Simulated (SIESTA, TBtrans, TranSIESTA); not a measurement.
**Transport through 2 layers of 1T-PtS2 between Y(111) leads, the lead typed as fcc**

A study of how the conductance of 2 layers of 1T-PtS2 between Y(111) leads, the lead typed as fcc changes with the level of theory. The current runs along the third cell vector; the first and last atoms are layers of the leads.

Method: PBE, numerical atomic orbitals (DZP), PseudoDojo norm-conserving files converted to PSML; other levels are named step by step, in the first sound run; inputs show where later runs differ, in SIESTA 5.4.2, TranSIESTA 5.4.2 and TBtrans 5.4.2.

**1. The starting structure**

The cell holds 18 atoms: 12 Y, 4 S and 2 Pt. Cell: a = 3.578 Å, b = 3.578 Å, c = 44.255 Å, α = 90.0°, β = 90.0°, γ = 60.0°. Regions: left electrode layer, 3 atoms (3 Y); scattering region, 12 atoms (6 Y, 4 S and 2 Pt); right electrode layer, 3 atoms (3 Y). The structure's axis is c.

Coordinates:

```xyz
18
Lattice="3.5780 0.0000 0.0000 1.7890 3.0986 0.0000 0.0000 0.0000 44.2553" Properties=species:S:1:pos:R:3 pbc="T T T"
Y     0.0000    0.0000    1.4607
Y     1.7890    1.0329    4.3821
Y     3.5780    2.0657    7.3035
Y     0.0000    0.0000   10.2249
Y     1.7890    1.0329   13.1463
Y     3.5780    2.0657   16.0677
S     0.0000    0.0000   18.3677
Pt    1.7890    1.0329   19.5977
S     3.5780    2.0657   20.8277
S     0.0000    0.0000   23.4277
Pt    1.7890    1.0329   24.6577
S     3.5780    2.0657   25.8877
Y     0.0000    0.0000   28.1877
Y     1.7890    1.0329   31.1091
Y     3.5780    2.0657   34.0304
Y     0.0000    0.0000   36.9518
Y     1.7890    1.0329   39.8732
Y     3.5780    2.0657   42.7946
```

**2. Bulk run of the lead**

The half-infinite leads enter through self-energies, which come from the Hamiltonian of one bulk principal layer. This run also gives the lead's Fermi level, to which the junction is matched.

ELEC.fdf

```
SystemLabel ELEC
NumberOfAtoms 3
NumberOfSpecies 3
%block ChemicalSpeciesLabel
  1 39 Y
  2 16 S
  3 78 Pt
%endblock ChemicalSpeciesLabel
LatticeConstant 1.0 Ang
%block LatticeVectors
  3.577960 0.000000 0.000000
  1.788980 3.098605 0.000000
  0.000000 0.000000 8.764177
%endblock LatticeVectors
AtomicCoordinatesFormat Ang
%block AtomicCoordinatesAndAtomicSpecies
  0.000000 0.000000 1.460696 1
  1.788980 1.032868 4.382089 1
  3.577960 2.065736 7.303481 1
%endblock AtomicCoordinatesAndAtomicSpecies
XC.Functional GGA
XC.Authors PBE
PAO.BasisSize DZP
PAO.EnergyShift 0.01 Ry
PAO.SplitNorm 0.15
Mesh.Cutoff 300 Ry
ElectronicTemperature 300 K
Spin non-polarized
MaxSCFIterations 200
SCF.MustConverge true
SCF.DM.Tolerance 0.0001
SCF.H.Tolerance 0.001 eV
SCF.Mixer.Method Pulay
SCF.Mixer.Weight 0.05
SCF.Mixer.History 10
WriteMullikenPop 1
%block kgrid.MonkhorstPack
  8 0 0 0.0
  0 8 0 0.0
  0 0 12 0.0
%endblock kgrid.MonkhorstPack
Diag.ParallelOverK true
TS.HS.Save true
TS.DE.Save true
```

Started as:

```bash
OMP_NUM_THREADS=1 mpirun -n 4 siesta ELEC.fdf > dzp.lead.out
```

The program printed:

```text
[set-up: chosen lines alone; mixer, timer, moment and ruler lines and repeats of a warning are left out throughout]
                           *  WELCOME TO SIESTA  *
reinit: Reading from file ELEC.fdf
reinit: System Label: ELEC
Semicore shell(s) with  8 electrons included in the valence for Y
Semicore shell(s) with  8 electrons included in the valence for Pt
%block PAO.Basis                 # Define Basis set
# WARNING: This information might be incomplete!
Y                     5                    # Species label, number of l-shells
 n=4   0   1                         # n, l, Nzeta
   3.326
   1.000
 n=5   0   2                         # n, l, Nzeta
   8.245      6.267
   1.000      1.000
 n=4   1   1                         # n, l, Nzeta
   3.843
   1.000
 n=5   1   1                         # n, l, Nzeta
   8.245
   1.000
 n=4   2   2                         # n, l, Nzeta
   6.982      4.972
   1.000      1.000
S                     2                    # Species label, number of l-shells
 n=3   0   2                         # n, l, Nzeta
   4.449      3.085
   1.000      1.000
 n=3   1   2 P   1                   # n, l, Nzeta, Polarization, NzetaPol
   5.501      3.851
   1.000      1.000
Pt                    5                    # Species label, number of l-shells
 n=5   0   1                         # n, l, Nzeta
   2.496
   1.000
 n=6   0   2                         # n, l, Nzeta
   6.393      4.658
   1.000      1.000
 n=5   1   1                         # n, l, Nzeta
   2.949
   1.000
 n=6   1   1                         # n, l, Nzeta
   6.393
   1.000
 n=5   2   2                         # n, l, Nzeta
   4.859      3.270
   1.000      1.000
%endblock PAO.Basis
siesta: System type = bulk
initatomlists: Number of atoms, orbitals, and projectors:      3    57    54
redata: Spin configuration                          = none
redata: Mesh Cutoff                                 =   300.0000 Ry
redata: Max. number of SCF Iter                     =      200
Total number of electrons:    33.000000
siesta: k-grid: Number of k-points = 424
Attempting to read DM from file... Failed...
InitMesh: MESH = 36 x 36 x 96 = 124416
InitMesh: Mesh cutoff (required, used) =   300.000   331.606 Ry
[...]
iscf     Eharris(eV)        E_KS(eV)     FreeEng(eV)     dDmax    Ef(eV) dHmax(eV)
   scf:    1    -3318.984672    -3328.215869    -3328.225217  1.662959 -4.197975  2.511308
   scf:    2    -3328.334487    -3328.275547    -3328.284932  0.012776 -4.219325  2.326574
   scf:    3    -3328.880345    -3328.637178    -3328.646838  0.152085 -4.497588  0.008614
   scf:    4    -3328.637202    -3328.637191    -3328.646849  0.000360 -4.496712  0.005031
   scf:    5    -3328.637293    -3328.637243    -3328.646915  0.002054 -4.496918  0.000685
   scf:    6    -3328.637243    -3328.637243    -3328.646915  0.000008 -4.496938  0.000598
SCF Convergence by DM+H criterion
max |DM_out - DM_in|         :     0.0000077811
max |H_out - H_in|      (eV) :     0.0005978059
SCF cycle converged after 6 iterations
[...]
siesta: E_KS(eV) =            -3328.6372
[...]
Max    0.000002    constrained
[...]
siesta: Final energy (eV):
siesta:  Band Struct. =    -824.357268
siesta:       Kinetic =     939.760973
siesta:       Hartree =     529.917622
siesta:         Edftu =       0.000000
siesta:       Eso     =       0.000000
siesta:    Ext. field =       0.000000
siesta:         Exch. =    -597.145300
siesta:         Corr. =     -50.477574
siesta:     Bulk bias =       0.000000
siesta:   Exch.-corr. =    -647.622875
siesta:  Ion-electron =   -2252.512460
siesta:       Ion-ion =   -1898.180503
siesta:       Ekinion =       0.000000
siesta: D3 dispersion =       0.000000
siesta:         Total =   -3328.637243
siesta:         Fermi =      -4.496938
[...]
WARNING: BASIS_ENTHALPY and BASIS_HARRIS_ENTHALPY files are deprecated. They will be removed in future releases.
[...]
Mulliken Atomic Populations:
Atom #   charge [q] valence [e]  Species
     1     0.000000   11.000000  Y
     2    -0.000000   11.000000  Y
     3    -0.000000   11.000000  Y
--------------------
 Total    -0.000000
[...]
Job completed
Job completed
```

It took 17 s on 4 MPI ranks of Intel Xeon Platinum 8488C (Sapphire Rapids), shared host; peak memory 0.83 GiB.

Numbers from this step:

- free energy: -3328.6469 eV
- Fermi energy: -4.497 eV
- orbitals: 57
- largest coupling past the next principal layer: 0 eV

SIESTA lists orbital radii in bohr. The longest on the lead's atoms, 8.24 bohr, is 4.36 Å, so two such orbitals overlap up to 8.73 Å; the nearest atoms of layers two apart are 11.87 Å apart. The projectors of the pseudopotentials let the Hamiltonian reach a little farther than the overlap.

A principal layer may touch only the next one. The stored Hamiltonian has no element past the next layer.

**3. The junction at zero bias, case PBE, DZP**

This step: PBE, numerical atomic orbitals (DZP), PseudoDojo norm-conserving files converted to PSML; open system by non-equilibrium Green functions (TranSIESTA 5.4.2).

The scattering region is made self-consistent with the leads attached; the density comes from a contour in the complex plane, and the charge is free to flow in or out.

DEV.fdf

```
SystemLabel DEV
NumberOfAtoms 18
NumberOfSpecies 3
%block ChemicalSpeciesLabel
  1 39 Y
  2 16 S
  3 78 Pt
%endblock ChemicalSpeciesLabel
LatticeConstant 1.0 Ang
%block LatticeVectors
  3.577960 0.000000 0.000000
  1.788980 3.098605 0.000000
  0.000000 0.000000 44.255316
%endblock LatticeVectors
AtomicCoordinatesFormat Ang
%block AtomicCoordinatesAndAtomicSpecies
  0.000000 0.000000 1.460696 1
  1.788980 1.032868 4.382089 1
  3.577960 2.065736 7.303481 1
  0.000000 0.000000 10.224873 1
  1.788980 1.032868 13.146266 1
  3.577960 2.065736 16.067658 1
  0.000000 0.000000 18.367658 2
  1.788980 1.032868 19.597658 3
  3.577960 2.065736 20.827658 2
  0.000000 0.000000 23.427658 2
  1.788980 1.032868 24.657658 3
  3.577960 2.065736 25.887658 2
  0.000000 0.000000 28.187658 1
  1.788980 1.032868 31.109050 1
  3.577960 2.065736 34.030443 1
  0.000000 0.000000 36.951835 1
  1.788980 1.032868 39.873227 1
  3.577960 2.065736 42.794620 1
%endblock AtomicCoordinatesAndAtomicSpecies
XC.Functional GGA
XC.Authors PBE
PAO.BasisSize DZP
PAO.EnergyShift 0.01 Ry
PAO.SplitNorm 0.15
Mesh.Cutoff 300 Ry
ElectronicTemperature 300 K
Spin non-polarized
MaxSCFIterations 200
SCF.MustConverge true
SCF.DM.Tolerance 0.002
SCF.H.Tolerance 0.03 eV
TS.SCF.DM.Tolerance 0.0001
TS.SCF.H.Tolerance 2.205e-04 Ry
SCF.Mixer.Method Pulay
SCF.Mixer.Weight 0.05
SCF.Mixer.History 10
WriteMullikenPop 1
%block kgrid.MonkhorstPack
  8 0 0 0.0
  0 8 0 0.0
  0 0 2 0.0
%endblock kgrid.MonkhorstPack
%block TS.Elecs
  Left
  Right
%endblock TS.Elecs
%block TS.Elec.Left
  HS ELEC.TSHS
  DM-init bulk
  chemical-potential Left
  semi-inf-direction -A3
  electrode-position 1
  bulk true
  Eta 0.0001 eV
  Out-of-core true
  tbt.Out-of-core false
%endblock TS.Elec.Left
%block TS.Elec.Right
  HS ELEC.TSHS
  DM-init bulk
  chemical-potential Right
  semi-inf-direction +A3
  electrode-position end -1
  bulk true
  Eta 0.0001 eV
  Out-of-core true
  tbt.Out-of-core false
%endblock TS.Elec.Right
%block TS.ChemPots
  Left
  Right
%endblock TS.ChemPots
%block TS.ChemPot.Left
  mu V/2
  contour.eq
    begin
      C-Left
      T-Left
    end
%endblock TS.ChemPot.Left
%block TS.Contour.C-Left
  part circle
  from -120.0 eV + V/2 to -10 kT + V/2
  points 40
  method g-legendre
%endblock TS.Contour.C-Left
%block TS.Contour.T-Left
  part tail
  from prev to inf
  points 10
  method g-fermi
%endblock TS.Contour.T-Left
%block TS.ChemPot.Right
  mu -V/2
  contour.eq
    begin
      C-Right
      T-Right
    end
%endblock TS.ChemPot.Right
%block TS.Contour.C-Right
  part circle
  from -120.0 eV - V/2 to -10 kT - V/2
  points 40
  method g-legendre
%endblock TS.Contour.C-Right
%block TS.Contour.T-Right
  part tail
  from prev to inf
  points 10
  method g-fermi
%endblock TS.Contour.T-Right
TS.Elecs.Neglect.Principal true
TS.Contours.Eq.Pole 2.5 eV
%block TS.Contours.nEq
  neq
%endblock TS.Contours.nEq
%block TS.Contour.nEq.neq
  part line
  from -|V|/2 - 5 kT to |V|/2 + 5 kT
  delta 0.02 eV
  method mid-rule
%endblock TS.Contour.nEq.neq
Diag.ParallelOverK true
SaveElectrostaticPotential true
DM.UseSaveDM true
SolutionMethod transiesta
TS.Voltage 0 eV
TS.SCF.dQ.Converge false
TS.Contours.nEq.Eta 0.005 eV
```

Started as:

```bash
OMP_NUM_THREADS=1 mpirun -n 4 siesta DEV.fdf > dzp.scf0.out
```

The program printed:

```text
[set-up: chosen lines alone; mixer, timer, moment and ruler lines and repeats of a warning are left out throughout]
                           *  WELCOME TO SIESTA  *
reinit: Reading from file DEV.fdf
reinit: System Label: DEV
Semicore shell(s) with  8 electrons included in the valence for Y
Semicore shell(s) with  8 electrons included in the valence for Pt
# WARNING: This information might be incomplete!
siesta: System type = bulk
initatomlists: Number of atoms, orbitals, and projectors:     18   318   352
redata: Spin configuration                          = none
redata: Mesh Cutoff                                 =   300.0000 Ry
redata: Max. number of SCF Iter                     =      200
Total number of electrons:   192.000000
siesta: k-grid: Number of k-points = 77
Electrode: Left has very few k-points in the semi-infinite direction, at least 20 is recommended.
ts: Voltage                                         =    0.0000 Volts
ts: Electronic temperature                          =  300.000000 K
ts: Solution method                                 =    BTD
ts:           >> Electrodes <<
ts: >> Left
ts:   Semi-infinite direction for electrode         = negative wrt. E3
ts:   Chemical shift                                =    0.000000 eV
ts:   Electronic temperature                        =  300.000000 K
ts:   Bulk H, S in electrode region                 =    T
ts: >> Right
ts:   Semi-infinite direction for electrode         = positive wrt. E3
ts:   Chemical shift                                =    0.000000 eV
ts:   Electronic temperature                        =  300.000000 K
ts:   Bulk H, S in electrode region                 =    T
ts:            >> Residual contour <<
ts:    Number of poles                              =   16
ts:          >> Equilibrium contour <<
 Left principal cell is perfect!
 Right principal cell is perfect!
Attempting to read DM, EDM from TSDE file... Failed...
Attempting to read DM from file... Failed...
transiesta: Initialization run using siesta
InitMesh: MESH = 36 x 36 x 480 = 622080
InitMesh: Mesh cutoff (required, used) =   300.000   325.127 Ry
[...]
iscf     Eharris(eV)        E_KS(eV)     FreeEng(eV)     dDmax    Ef(eV) dHmax(eV)
   scf:    1    -5875.802985   -16393.358115   -16393.412849  1.650601 -3.486681**********
   scf:    2   583411.771439   161126.008239   161125.996858  6.449658-38.247223**********
   scf:    3   -76289.480337   -12202.269724   -12202.305959  4.434533 -5.277544**********
   scf:    4   -20510.566351   -21306.191059   -21306.245087  2.728320 -4.091106167.558785
   scf:    5   -11258.901458   -18329.357275   -18329.388608  0.437982 -5.506823973.323524
   scf:    6    -4386.664879   -18061.889610   -18061.924432  0.954301 -2.892481980.193192
   scf:    7   -18984.678200   -18546.834556   -18546.892929  0.123898 -3.212761924.221890
   scf:    8   -22208.854589   -20688.907281   -20688.949749  0.233899 -3.789107509.421138
   scf:    9   -20879.864384   -20785.719385   -20785.764538  0.010667 -3.822149483.076423
   scf:   10   -20836.439101   -20811.179411   -20811.225423  0.003382 -3.831682475.711858
   scf:   11   -21418.947061   -21135.935324   -21135.984974  0.054241 -3.996728368.625833
   scf:   12   -17116.165522   -20576.742277   -20576.815314  0.399380 -5.016235533.020074
   scf:   13   -20649.464614   -21507.190127   -21507.232259  0.526236 -4.652284149.397953
   scf:   14   -21142.747900   -21526.918903   -21526.973928  0.354102 -4.811234154.720200
   scf:   15   -21546.555399   -21611.214952   -21611.256291  0.207506 -4.751914 25.903180
   scf:   16   -21588.260763   -21601.129014   -21601.168997  0.026463 -4.742520 51.465091
   scf:   17   -21533.581568   -21572.658063   -21572.698869  0.039679 -4.698792103.823175
   scf:   18   -21620.768024   -21600.156384   -21600.198404  0.037117 -4.686051 75.743828
   scf:   19   -21627.015342   -21620.530838   -21620.571488  0.052503 -4.723760 19.401813
   scf:   20   -21333.779917   -21531.680025   -21531.738341  0.162493 -4.953127155.372717
   scf:   21   -21583.106575   -21558.587751   -21558.640878  0.022858 -4.947107130.534451
   scf:   22   -21527.186762   -21609.099359   -21609.143431  0.190092 -4.805520 58.817282
   scf:   23   -21622.973714   -21621.903845   -21621.946586  0.062316 -4.910952  3.645556
   scf:   24   -21619.085717   -21621.099427   -21621.143173  0.012597 -4.945515 15.333225
[... further lines left out ...]
ts-q:   125.055    32.133     0.814    32.133     0.818 -0.180E+00
ts-scf:    3   -24172.235298   -24179.551388   -24179.551388  0.030752 -4.941653  5.528940
ts-q:   125.129    32.133     0.869    32.133     0.862 -0.614E-02
ts-scf:    4   -24184.551365   -24182.144331   -24182.144331  0.012386 -4.941653  0.837749
ts-q:   125.131    32.133     0.867    32.133     0.866 -0.307E-02
ts-scf:    5   -24182.239197   -24182.194811   -24182.194811  0.001251 -4.941653  0.055089
ts-q:   125.130    32.133     0.868    32.133     0.868 -0.927E-03
ts-scf:    6   -24182.314526   -24182.253774   -24182.253774  0.000397 -4.941653  0.155398
ts-q:   125.131    32.133     0.868    32.133     0.867 -0.679E-03
ts-scf:    7   -24182.241446   -24182.247538   -24182.247538  0.000242 -4.941653  0.084397
ts-q:   125.132    32.133     0.867    32.133     0.867 -0.631E-03
ts-scf:    8   -24182.216289   -24182.231941   -24182.231941  0.000273 -4.941653  0.032406
ts-q:   125.132    32.133     0.867    32.133     0.867 -0.109E-02
ts-scf:    9   -24182.241640   -24182.236997   -24182.236997  0.000108 -4.941653  0.013545
ts-q:   125.132    32.133     0.867    32.133     0.867 -0.727E-03
ts-scf:   10   -24182.257201   -24182.246937   -24182.246937  0.000096 -4.941653  0.010936
ts-q:   125.133    32.133     0.867    32.133     0.867  0.101E-02
ts-scf:   11   -24182.329873   -24182.287636   -24182.287636  0.000343 -4.941653  0.010734
ts-q:   125.132    32.133     0.867    32.133     0.867  0.476E-03
ts-scf:   12   -24182.275550   -24182.281834   -24182.281834  0.000054 -4.941653  0.004162
ts-q:   125.132    32.133     0.867    32.133     0.867  0.355E-03
ts-scf:   13   -24182.253360   -24182.267651   -24182.267651  0.000162 -4.941653  0.001353
ts-q:   125.132    32.133     0.867    32.133     0.867  0.352E-03
ts-scf:   14   -24182.258366   -24182.263010   -24182.263010  0.000059 -4.941653  0.000741
SCF Convergence by DM+H criterion
max |DM_out - DM_in|         :     0.0000592004
max |H_out - H_in|      (eV) :     0.0007413163
     Q(TS) - Q(dev)          :     0.0003516501
SCF cycle converged after 14 iterations
[...]
siesta: E_KS(eV) =           -21621.9646
[...]
Max    1.588511    constrained
[...]
Max    1.588511    constrained
[...]
transiesta: Charge distribution, target =    192.00000
Total charge                  [Q]  :    192.00035
Device                        [D]  :    125.13197
Left                          [E1] :    32.13344
Left                 / device [C1] :     0.86747
Right                         [E2] :    32.13344
Right                / device [C2] :     0.86747
Other                         [O]  :      0.86656
Excess charge                [dQ]  :  3.51650E-04
[...]
siesta: Final energy (eV):
siesta:  Band Struct. =   -4995.136303
siesta:       Kinetic =    6211.046481
siesta:       Hartree =   15857.508914
siesta:         Edftu =       0.000000
siesta:       Eso     =       0.000000
siesta:    Ext. field =       0.000000
siesta:         Exch. =   -3918.472562
siesta:         Corr. =    -312.311711
siesta:     Bulk bias =       0.000000
siesta:   Exch.-corr. =   -4230.784274
siesta:  Ion-electron =  -39375.308511
siesta:       Ion-ion =     -84.427226
siesta:       Ekinion =       0.000000
siesta: D3 dispersion =       0.000000
siesta:         Total =  -21621.964616
ts:         E-dN  =       0.000000
ts:     Band Stru =   -3327.192244
ts:       Kinetic =    4336.140803
ts:      Ion-elec =  -40060.701228
ts:         Total =  -24182.263010
siesta:         Fermi =      -4.941653
siesta: Atomic forces (eV/Ang):
siesta:      1    0.000000   -0.000000   -0.000167
siesta:      2    0.000000   -0.000000   -0.001770
siesta:      3    0.000000   -0.000001   -0.178237
siesta:      4   -0.000001    0.000000   -0.037532
siesta:      5    0.000001    0.000000    0.309180
siesta:      6   -0.000000   -0.000001    0.123244
siesta:      7    0.000020    0.000004   -1.588498
siesta:      8    0.000008    0.000012    0.580950
siesta:      9   -0.000028   -0.000015    0.705043
siesta:     10    0.000031    0.000011   -0.705036
siesta:     11   -0.000009    0.000003   -0.580954
siesta:     12   -0.000021   -0.000013    1.588511
siesta:     13    0.000000   -0.000001   -0.123227
siesta:     14   -0.000001   -0.000000   -0.309184
siesta:     15    0.000000    0.000001    0.037522
siesta:     16    0.000001   -0.000001    0.178274
siesta:     17    0.000000   -0.000000    0.001724
siesta:     18   -0.000000    0.000000    0.000156
siesta: ----------------------------------------
siesta:    Tot   -0.000000   -0.000002   -0.000000
[...]
WARNING: BASIS_ENTHALPY and BASIS_HARRIS_ENTHALPY files are deprecated. They will be removed in future releases.
[...]
Mulliken Atomic Populations:
Atom #   charge [q] valence [e]  Species
     1     0.000000   11.000000  Y
     2     0.000039   10.999961  Y
     3    -0.000494   11.000494  Y
     4     0.003244   10.996756  Y
     5    -0.002041   11.002041  Y
     6     0.026938   10.973062  Y
     7    -0.014802    6.014802  S
     8    -0.109320   18.109320  Pt
     9     0.096259    5.903741  S
    10     0.096259    5.903741  S
    11    -0.109320   18.109320  Pt
    12    -0.014802    6.014802  S
    13     0.026938   10.973062  Y
    14    -0.002041   11.002041  Y
    15     0.003244   10.996756  Y
    16    -0.000493   11.000493  Y
    17     0.000039   10.999961  Y
    18     0.000000   11.000000  Y
--------------------
 Total    -0.000352
[...]
Job completed
Job completed
```

Run time: 4.9 min. Hardware: 4 MPI ranks; peak memory 1.2 GiB.

This step gave:

| Item | Value |
| --- | --- |
| orbitals | 318 |
| excess charge of the open region | 3.52e-4 e |

The open region is not held to a fixed charge; it ends 3.5e-4 electron over neutrality, which is small. The largest force on an atom between the electrode layers and over 3 Å from them is 1.6 eV/Å, so this geometry lies well off its minimum at this level.

(Continued in part 2 of 4.)

[Logs are printed without paths, hosts, clocks, repeated set-up lines and the standing remarks that a program may print on its own settings, such as how far it seeks lower states.]

[Hosts, paths, dates, database ids (printed as entryN), source tags and the programs' standing remarks are cut or masked in the printed files.]

[The hand estimate by Mott's formula is printed only where it lies within 25 % of the full integral.]
